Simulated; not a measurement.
# CeO2/CaF2: band offsets and transmission through a thin layer, part 5 of 5

Aim: the band alignment of CeO2/CaF2 and what a thin layer of the second crystal passes. The lead is CeO2 fluorite(111) and the layer set into it CaF2 fluorite(111), on a common net of side 3.861 Å (+0.0 % and -0.9 % against typed lattice constants near PBE's). Layer spacings come from each crystal relaxed along the normal on that net, and the joins take bond lengths estimated from both crystals. The first steps treat the bulk crystals alone.

PBE DFT, plane waves, PAW files (the session's first sound run).

So far. Step 11 (Band offsets): The valence offset is -2.13 eV. Inside the windows the averaged potential varies by 0.0053 eV at most, within the program's limit of 0.03 eV. By hand: the valence edge lies +4.973 eV from the mean potential in the first crystal and +0.023 eV in the second, and the means differ by +2.822 eV across the join, so the offset is (+0.023) − (+4.973) + (+2.822) = -2.129 eV. Step 13 (Relaxation): The largest force component on a free atom ends at 0.014 eV/Å.

## (14) T(E) with relaxed joins, stack CeO2 18 / CaF2 12, barrier thickness 12.84 Å

This step: PBE DFT, plane waves, PAW files; ballistic transmission by layer matching, the first crystal as both leads.

T(E) again on the relaxed positions.

Contents of input.yaml:

```yaml
crystal:
  lattice:
    - [3.861, 0.0, 0.0]
    - [-1.9305, 3.343724084, 0.0]
    - [1.9305, -1.1145746947, 31.7928877612]
  atoms:
    - { symbol: O, position: [-0.0003006973, 0.0003006973, 0.0009023828] }
    - { symbol: Ce, position: [0.3248487009, 0.6751512991, 0.0254538232] }
    - { symbol: O, position: [0.6499252999, 0.3500747001, 0.0502237984] }
    - { symbol: O, position: [0.3002289921, 0.6997710079, 0.0993130238] }
    - { symbol: Ce, position: [0.6252843606, 0.3747156394, 0.1241469181] }
    - { symbol: O, position: [-0.0496602708, 0.0496602708, 0.1489808124] }
    - { symbol: O, position: [0.6004579842, 0.3995420158, 0.1986260475] }
    - { symbol: Ce, position: [-0.0744866473, 0.0744866473, 0.2234599418] }
    - { symbol: O, position: [0.2505687213, 0.7494312787, 0.2482938362] }
    - { symbol: O, position: [-0.0993130238, 0.0993130238, 0.2979390713] }
    - { symbol: Ce, position: [0.2257423448, 0.7742576552, 0.3227729656] }
    - { symbol: O, position: [0.5507977134, 0.4492022866, 0.3476068599] }
    - { symbol: O, position: [0.2009159683, 0.7990840317, 0.397252095] }
    - { symbol: Ce, position: [0.5259713369, 0.4740286631, 0.4220859894] }
    - { symbol: O, position: [-0.1489732946, 0.1489732946, 0.4469198837] }
    - { symbol: O, position: [0.5013303976, 0.4986696024, 0.496009109] }
    - { symbol: Ce, position: [-0.1735930033, 0.1735930033, 0.5207790843] }
    - { symbol: O, position: [0.1515563948, 0.8484436052, 0.5453305247] }
    - { symbol: F, position: [-0.1995255002, 0.1995255002, 0.5985763001] }
    - { symbol: Ca, position: [0.1258297325, 0.8741702675, 0.6225106161] }
    - { symbol: F, position: [0.4507776642, 0.5492223358, 0.6476668615] }
    - { symbol: F, position: [0.1007182135, 0.8992817865, 0.6978449948] }
    - { symbol: Ca, position: [0.4256770211, 0.5743229789, 0.7229686989] }
    - { symbol: F, position: [-0.249378334, 0.249378334, 0.7481348168] }
    - { symbol: F, position: [0.4006340315, 0.5993659685, 0.7980980907] }
    - { symbol: Ca, position: [-0.2744213236, 0.2744213236, 0.8232642085] }
    - { symbol: F, position: [0.050537484, 0.949462516, 0.8483879126] }
    - { symbol: F, position: [-0.2995219667, 0.2995219667, 0.8985660459] }
    - { symbol: Ca, position: [0.025425965, 0.974574035, 0.9237222914] }
    - { symbol: F, position: [0.3507811978, 0.6492188022, 0.9476566073] }
kpoints:
  mp_grid: { grid: [8, 8, 1] }
scf:
  occupations: { method: fixed }
  max_iter: 120
hamiltonian:
  xc: pbe
output:
  eigenvalues: true
  dos: null
  transmission:
    leads: [[7, 10]]
    kpoints: [[0.0, 0.0], [0.2656, 0.2708]]
    e_range: [-1.5, 3.9]
    de: 0.07
  write_potential: true
  write_density: true
  volumetric_format: npy
checkpoint:
  write: relaxed.run
  compress: false
  write_wavefunctions: false
```

Started as:

```console
> dft run input.yaml --threads 4 --pin off --max-ram 10240MiB --backend cpu --events-out ev --progress --plain --runs-dir out
```

Numbers of over 12 decimals in the logs are rounded to 6 here.

Log:

```text
Warning: the atoms were moved onto the symmetric positions of the space group found under crystal.symmetry.tolerance 1.0e-5 (fractional; no operation is sought that the atoms, as they stand in a round, miss by more than twice it, and no atom is moved by as much as it), and the run uses the moved positions. Before a round's move an operation carried an atom to 1.41e-6 Å from where it should land, the largest such dist [...]
[...]
Crystal: 30 atoms, lattice volume = 410.450 Å³
Basis set: ecut = 420 eV, 8069 PW (Γ)
Bands: 150, of which v1, the nominal top of the filled ones, is band 120 counted from 1 (119 counted from 0)
Symmetry: 4 space group operations
k-points: 21 of 64
[...]
SCF iter   1: F=—  HF=-60053.841241 eV  |F-HF|=—  |Δ(HF+E_count)|=         —  Δρ=4.16e-3  dr2=1.52e-1  ethr=1.77e-3  ⟨swp⟩=3.8  Hψ=9790  notcnv=0  defer=274
[...]
SCF iter  14: F=-60053.828335 eV  HF=-60053.828335 eV  |F-HF|=1.13e-9  |Δ(HF+E_count)|=   3.64e-8  Δρ=3.31e-6  dr2=6.63e-8  ethr=4.17e-11  ⟨swp⟩=8.1  Hψ=11973  notcnv=0
SCF 1 converged in 14 iterations: F = -60053.828335 eV  dr2 = 6.63e-8
[...]
transmission: 13 of 102 steps passed
transmission: 21 of 102 steps passed
[...]
transmission: 102 of 102 steps passed
SCF converged after 14 iterations
Free energy (F): -60053.828335 eV
[...]
Internal energy: -60053.828335 eV  (E = F + TS)
E sigma→0 (E₀):  -60053.828335 eV
Fermi energy:    8.382262 eV
[...]
--- Band table (eV; the first three rows and the last of 21) ---
  k-point 0: bands = [... 116 lower, 7.9197, 7.9197, 7.9221, 7.9221, 10.3339, 10.4243, 10.4536, 10.4536, ... 26 higher]
  k-point 1: bands = [... 116 lower, 8.0046, 8.0463, 8.1427, 8.1728, 10.3459, 10.4144, 10.4439, 10.4469, ... 26 higher]
  k-point 2: bands = [... 116 lower, 8.1357, 8.1742, 8.2961, 8.3823, 10.3683, 10.4029, 10.4153, 10.4252, ... 26 higher]
  k-point 20: bands = [... 116 lower, 7.9768, 8.0004, 8.1081, 8.1181, 10.3142, 10.3378, 10.3532, 10.3734, ... 26 higher]
--- Transmission ---
  basis      : 121 plane waves across, 51 finite elements along
  points     : 2, as listed
[...]
channels       : 0.000000e0 a spin
[...]
slowest decay  : 0.4718 /Å at (0.2656, 0.2708)
  junction   : crystal 0 to crystal 0, 8.85 to 37.49 Å
    transmission   : 0.000000e0 a spin
[...]
```

Run time: 42 s. Hardware: 4 threads of Arm Neoverse V2, shared host; peak memory 2.1 GiB.

Numbers from this step:

* free energy: -60053.8283 eV
* gap on the k-mesh: 1.932 eV
* potential step in the lower lead: 87.1 meV

One spin. The transmission, mean over the listed wavevectors by energy, zero at the highest filled level on the SCF mesh:

| energy (eV) | transmission, mean over the listed wavevectors |
| --- | --- |
| -1.5000 | 2.2e-5 |
| -1.2200 | 4.2e-7 |
| -1.1500 | 1.5e-4 |
| -1.0100 | 1.8e-4 |
| -0.7300 | 3.1e-6 |
| -0.5200 | 2.8e-9 |
| -0.2400 | 1.7e-8 |
| -0.0300 | 8.0e-9 |
| 0.2500 | 0 |
| 0.5300 | 0 |
| 0.7400 | 0 |
| 1.0200 | 0 |
| 1.2300 | 0 |
| 1.5100 | 0 |
| 1.7200 | 0 |
| 2.0000 | 5.3e-7 |
| 2.2800 | 1.9e-7 |
| 2.4900 | 2.5e-11 |
| 2.7700 | 1.3e-6 |
| 2.9800 | 8.5e-10 |
| 3.2600 | 0 |
| 3.4700 | 0 |
| 3.7500 | 0 |

At the listed wavevectors the lead's channels close after -0.03 eV and open again at +1.93 eV (grid energies). At +2.13 eV, 0.2 eV over the upper of these grid energies, the mean transmission is 3.7e-7, and at -0.23 eV it is 1.9e-8. In the worse lead the potential repeats within 87 meV, which the program flags as too much for a lead, so the lead is short or a field runs through it.

## (15) Band offsets on the relaxed joins

This step: Band offsets by the line-up of averaged potentials, PBE DFT, plane waves, PAW files.

The spacings at the joins set the interface dipole, so the alignment is repeated on the relaxed stack.

Contents of align.yaml:

```yaml
offset:
  left: { bulk: { run: CeO2.run }, window: [5.529, 11.844], period: 3.1574 }
  right: { bulk: { run: CaF2.run }, window: [22.429, 26.71], period: 3.2121 }
  interface: { run: relaxed.run, axis: 3 }
```

Started as:

```console
> dft align-bands align.yaml -- --threads 4 --pin off
```

Log:

```text
valence offset -1.855 eV, conduction offset +3.450 eV (right less left)
[...]
line-up +3.0956 eV
  of the cell's run: the potential's macroscopic average varies by 0.0780 eV from 22.429 to 26.710 Å, more than 0.03 eV: the crystal is too thin there to have an interior, or the window reaches out of it, or the period is not the layers'
```

Elapsed: 0.08 s, on 4 threads.

This step gave:

```yaml
valence_band_offset: -1.855 eV
conduction_band_offset: 3.450 eV
line_up_of_the_mean_potentials: 3.096 eV
climb_of_the_potential_across_the_left_window: -9.94e-6 eV
climb_of_the_potential_across_the_right_window: 0.001382 eV
```

The valence offset is -1.86 eV. The program warns that the averaged potential varies by up to 0.078 eV inside a window, over its limit of 0.03 eV, so these middles are not quite bulk-like. By hand: the valence edge lies +4.973 eV from the mean potential in the first crystal and +0.023 eV in the second, and the means differ by +3.096 eV across the join, so the offset is (+0.023) − (+4.973) + (+3.096) = -1.855 eV.

## (16) A check of the settings: basis.ecutwfc = "600 eV"

This step: PBE DFT, plane waves, PAW files; ballistic transmission by layer matching, the first crystal as both leads; changed: basis.ecutwfc = "600 eV".

System of this step: CeO2 (18) / CaF2 (3). The cell holds 21 atoms: 12 O, 6 Ce, 2 F and 1 Ca. Its edges and angles: a = 3.861 Å, b = 3.861 Å, c = 22.269 Å, α = 95.0°, β = 85.0°, γ = 120.0°. Regions: 0: CeO2, 18 atoms (12 O and 6 Ce); 1: CaF2, 3 atoms (2 F and 1 Ca). The structure's axis is c.

This run repeats an earlier one, its twin (the barrier run, CeO2 18 / CaF2 3), with one setting changed (basis.ecutwfc; files written aside). It is meant to test whether the cutoff is converged. Where the input is shown as a difference, that is against the step before, not the twin.

Contents of input.yaml:

```yaml
crystal:
  lattice:
    - [3.861, 0.0, 0.0]
    - [-1.9305, 3.343724084, 0.0]
    - [1.9305, -1.1145746947, 22.1567371192]
  atoms:
    - { symbol: O, position: [0.0, 0.0, 0.0] }
    - { symbol: Ce, position: [0.3214552123, 0.6785447877, 0.0356343631] }
    - { symbol: O, position: [0.6429104246, 0.3570895754, 0.0712687261] }
    - { symbol: O, position: [0.2858316367, 0.7141683633, 0.14250509] }
    - { symbol: Ce, position: [0.607286849, 0.392713151, 0.1781394531] }
    - { symbol: O, position: [-0.0712579387, 0.0712579387, 0.2137738162] }
    - { symbol: O, position: [0.5716632733, 0.4283367267, 0.28501018] }
    - { symbol: Ce, position: [-0.1068815144, 0.1068815144, 0.3206445431] }
    - { symbol: O, position: [0.2145736979, 0.7854263021, 0.3562789062] }
    - { symbol: O, position: [-0.14250509, 0.14250509, 0.42751527] }
    - { symbol: Ce, position: [0.1789501223, 0.8210498777, 0.4631496331] }
    - { symbol: O, position: [0.5004053346, 0.4995946654, 0.4987839962] }
    - { symbol: O, position: [0.1433265467, 0.8566734533, 0.57002036] }
    - { symbol: Ce, position: [0.464781759, 0.535218241, 0.6056547231] }
    - { symbol: O, position: [-0.2137630287, 0.2137630287, 0.6412890862] }
    - { symbol: O, position: [0.4291581833, 0.5708418167, 0.7125254501] }
    - { symbol: Ce, position: [-0.2493866044, 0.2493866044, 0.7481598131] }
    - { symbol: O, position: [0.0720686079, 0.9279313921, 0.7837941762] }
    - { symbol: F, position: [-0.285122896, 0.285122896, 0.855368688] }
    - { symbol: Ca, position: [0.036034304, 0.963965696, 0.8918970881] }
    - { symbol: F, position: [0.3571915039, 0.6428084961, 0.9284254882] }
kpoints:
  mp_grid: { grid: [8, 8, 1] }
scf:
  occupations: { method: fixed }
  max_iter: 120
hamiltonian:
  xc: pbe
output:
  eigenvalues: true
  transmission:
    leads: [[7, 10]]
    kpoints: [[0.0, 0.0], [0.2656, 0.2708]]
    e_range: [-1.5, 3.9]
    de: 0.07
  write_potential: true
  write_density: true
  volumetric_format: npy
basis:
  ecutwfc: "600 eV"
```

Started as:

```console
> dft run input.yaml --threads 4 --pin off --max-ram 10240MiB --backend cpu --events-out ev --progress --plain --runs-dir out
```

Log:

```text
[...]
Crystal: 21 atoms, lattice volume = 286.046 Å³
Basis set: ecut = 600 eV, 9587 PW (Γ)
Bands: 105, of which v1, the nominal top of the filled ones, is band 84 counted from 1 (83 counted from 0)
Symmetry: 4 space group operations
k-points: 21 of 64
[...]
SCF iter   1: F=—  HF=-49734.406137 eV  |F-HF|=—  |Δ(HF+E_count)|=         —  Δρ=4.77e-3  dr2=6.39e-2  ethr=1.77e-3  ⟨swp⟩=3.1  Hψ=7260  notcnv=0  defer=30
[...]
SCF iter  12: F=-49734.417329 eV  HF=-49734.417329 eV  |F-HF|=4.66e-8  |Δ(HF+E_count)|=   2.16e-7  Δρ=3.46e-6  dr2=2.67e-8  ethr=5.95e-11  ⟨swp⟩=9.7  Hψ=8173  notcnv=0
SCF 1 converged in 12 iterations: F = -49734.417329 eV  dr2 = 2.67e-8
[...]
transmission: 13 of 66 steps passed
transmission: 21 of 66 steps passed
[...]
transmission: 66 of 66 steps passed
SCF converged after 12 iterations
Free energy (F): -49734.417329 eV
[...]
Internal energy: -49734.417329 eV  (E = F + TS)
E sigma→0 (E₀):  -49734.417329 eV
Fermi energy:    9.919808 eV
[...]
--- Band table (eV; the first three rows and the last of 21) ---
  k-point 0: bands = [... 80 lower, 9.4239, 9.4239, 9.4544, 9.4544, 11.8721, 11.9721, 11.9846, 11.9846, ... 17 higher]
  k-point 1: bands = [... 80 lower, 9.5415, 9.5794, 9.6698, 9.7090, 11.8846, 11.9540, 11.9780, 11.9803, ... 17 higher]
  k-point 2: bands = [... 80 lower, 9.6744, 9.6954, 9.8465, 9.9134, 11.9067, 11.9402, 11.9502, 11.9602, ... 17 higher]
  k-point 20: bands = [... 80 lower, 9.4630, 9.5517, 9.6364, 9.6727, 11.8502, 11.8729, 11.8897, 11.9038, ... 17 higher]
--- Transmission ---
  basis      : 163 plane waves across, 33 finite elements along
  points     : 2, as listed
[...]
channels       : 0.000000e0 a spin
[...]
slowest decay  : 0.4716 /Å at (0.2656, 0.2708)
  junction   : crystal 0 to crystal 0, 8.85 to 27.85 Å
    transmission   : 0.000000e0 a spin
[...]
```

The job ended after 39 s (4 threads; peak memory 1.9 GiB; 2.5 min of CPU time).

Numbers from this step:

```
free energy                      : -49734.4173 eV
Fermi energy                     : 9.920 eV
gap on the k-mesh                : 1.930 eV
potential step in the lower lead : 4.1 meV
```

One spin. The transmission, mean over the listed wavevectors by energy, zero at the highest filled level on the SCF mesh:

| energy (eV) | transmission, mean over the listed wavevectors |
| --- | --- |
| -1.50 | 0.103 |
| -1.36 | 0.894 |
| -1.22 | 0.0349 |
| -1.08 | 0.0318 |
| -0.94 | 0.966 |
| -0.80 | 0.581 |
| -0.66 | 0.0285 |
| -0.45 | 1.8e-5 |
| -0.31 | 0.0157 |
| -0.24 | 0.231 |
| -0.17 | 0.207 |
| -0.03 | 0.0562 |
| 0.11 | 0 |
| 0.25 | 0 |
| 0.39 | 0 |
| 0.53 | 0 |
| 0.67 | 0 |
| 0.81 | 0 |
| 0.95 | 0 |
| 1.09 | 0 |
| 1.30 | 0 |
| 1.44 | 0 |
| 1.58 | 0 |
| 1.72 | 0 |
| 1.86 | 0 |
| 2.00 | 0.00795 |
| 2.14 | 0.00719 |
| 2.28 | 0.0333 |
| 2.42 | 0.00245 |
| 2.56 | 0 |
| 2.70 | 0.118 |
| 2.84 | 0.0186 |
| 3.05 | 5.9e-5 |
| 3.19 | 0 |
| 3.33 | 0 |
| 3.47 | 0 |
| 3.61 | 0 |
| 3.75 | 0 |
| 3.89 | 0 |

The mean transmission between -1.50 and +3.89 eV is 0.0756 against 0.0761 in the twin: no change within 1 %, at 1.9 times the CPU time.

## (17) A repeat with changed settings

This step: PBE DFT, plane waves, PAW files; ballistic transmission by layer matching, the first crystal as both leads; changed: output.transmission.e_range = [-3, 3], output.transmission.de = 0.05.

This run repeats an earlier one, its twin (the barrier run, CeO2 18 / CaF2 3), with two settings changed (output.transmission.e_range, output.transmission.de; files written aside). It is meant to test what the energy window and step decide. Where the input is shown as a difference, that is against the step before, not the twin.

Edit input.yaml of step 16 so:

```diff
@@ -39,4 +39,4 @@
     kpoints: [[0.0, 0.0], [0.2656, 0.2708]]
-    e_range: [-1.5, 3.9]
-    de: 0.07
+    e_range: [-3, 3]
+    de: 0.05
   write_potential: true
@@ -44,3 +44 @@
   volumetric_format: npy
-basis:
-  ecutwfc: "600 eV"
```

Log:

```text
[...]
Crystal: 21 atoms, lattice volume = 286.046 Å³
Basis set: ecut = 420 eV, 5637 PW (Γ)
Bands: 105, of which v1, the nominal top of the filled ones, is band 84 counted from 1 (83 counted from 0)
Symmetry: 4 space group operations
k-points: 21 of 64
[...]
SCF iter   1: F=—  HF=-49734.326181 eV  |F-HF|=—  |Δ(HF+E_count)|=         —  Δρ=4.54e-3  dr2=6.08e-2  ethr=1.77e-3  ⟨swp⟩=3.3  Hψ=7379  notcnv=0  defer=152
[...]
SCF iter  12: F=-49734.337571 eV  HF=-49734.337571 eV  |F-HF|=4.02e-8  |Δ(HF+E_count)|=   2.06e-7  Δρ=3.64e-6  dr2=3.06e-8  ethr=5.95e-11  ⟨swp⟩=9.4  Hψ=8501  notcnv=0
SCF 1 converged in 12 iterations: F = -49734.337571 eV  dr2 = 3.06e-8
[...]
transmission: 9 of 70 steps passed
transmission: 17 of 70 steps passed
[...]
transmission: 70 of 70 steps passed
SCF converged after 12 iterations
Free energy (F): -49734.337571 eV
[...]
Internal energy: -49734.337571 eV  (E = F + TS)
E sigma→0 (E₀):  -49734.337571 eV
Fermi energy:    9.919586 eV
[...]
--- Band table (eV; the first three rows and the last of 21) ---
  k-point 0: bands = [... 80 lower, 9.4237, 9.4237, 9.4546, 9.4546, 11.8720, 11.9720, 11.9845, 11.9845, ... 17 higher]
  k-point 1: bands = [... 80 lower, 9.5412, 9.5790, 9.6695, 9.7087, 11.8845, 11.9539, 11.9779, 11.9802, ... 17 higher]
  k-point 2: bands = [... 80 lower, 9.6740, 9.6952, 9.8463, 9.9131, 11.9066, 11.9402, 11.9501, 11.9601, ... 17 higher]
  k-point 20: bands = [... 80 lower, 9.4629, 9.5517, 9.6362, 9.6725, 11.8501, 11.8728, 11.8897, 11.9037, ... 17 higher]
--- Transmission ---
  basis      : 121 plane waves across, 35 finite elements along
  points     : 2, as listed
[...]
channels       : 0.000000e0 a spin
[...]
slowest decay  : 0.4717 /Å at (0.2656, 0.2708)
  junction   : crystal 0 to crystal 0, 8.85 to 27.85 Å
    transmission   : 0.000000e0 a spin
[...]
```

It took 23 s on 4 threads; peak memory 1.2 GiB; 89 s of CPU time.

Numbers from this step:

* free energy: -49734.3376 eV
* gap on the k-mesh: 1.931 eV

One spin. The transmission, mean over the listed wavevectors by energy, zero at the highest filled level on the SCF mesh:

| energy (eV) | transmission, mean over the listed wavevectors |
| --- | --- |
| -3.000 | 0.615 |
| -2.850 | 0.733 |
| -2.800 | 0.0259 |
| -2.600 | 0.0226 |
| -2.400 | 0.0193 |
| -2.200 | 0.110 |
| -2.000 | 0.122 |
| -1.800 | 0.0322 |
| -1.600 | 0.0590 |
| -1.400 | 0.272 |
| -1.350 | 0.656 |
| -1.200 | 0.0375 |
| -1.000 | 0.284 |
| -0.950 | 0.956 |
| -0.800 | 0.582 |
| -0.600 | 0.0167 |
| -0.400 | 7.3e-4 |
| -0.200 | 0.272 |
| 0.000 | 0.0311 |
| 0.200 | 0 |
| 0.400 | 0 |
| 0.600 | 0 |
| 0.800 | 0 |
| 1.000 | 0 |
| 1.200 | 0 |
| 1.400 | 0 |
| 1.600 | 0 |
| 1.800 | 0 |
| 2.000 | 0.00792 |
| 2.200 | 0.0223 |
| 2.400 | 0.00290 |
| 2.600 | 0.0925 |
| 2.800 | 0.0136 |
| 3.000 | 4.6e-4 |

The mean transmission between -1.50 and +2.98 eV (each run's own grid, so a coarse step samples sharp features differently) is 0.0783 against 0.0914 in the twin: a change of -14 %.

## (18) Outcome

```yaml
valence_band_offset_barrier_less_lead: -2.13 eV
conduction_band_offset_barrier_less_lead: 3.18 eV
valence_band_offset_relaxed_joins: -1.86 eV
conduction_band_offset_relaxed_joins: 3.45 eV
```

On joins as laid the valence offset is -2.13 eV and the conduction offset +3.18 eV. The second crystal's gap straddles the lead's (type I), so it is a barrier for electrons and for holes. Relaxing the joins leaves the cell's gap unchanged within 5 meV. The offsets join the lowest edges, whatever their valley, so carriers of one wavevector can meet a higher barrier. On relaxed joins the offsets are -1.86 and +3.45 eV, of the same type. A semilocal functional narrows gaps, and that error enters the offsets. The transmission is the mean over the listed wavevectors alone, without spin-orbit coupling.

[Logs are printed without paths, hosts, clocks, repeated set-up lines and the standing remarks that a program may print on its own settings, such as how far it seeks lower states.]

[Hosts, paths, dates, database ids (printed as entryN), source tags and the programs' standing remarks are cut or masked in the printed files.]
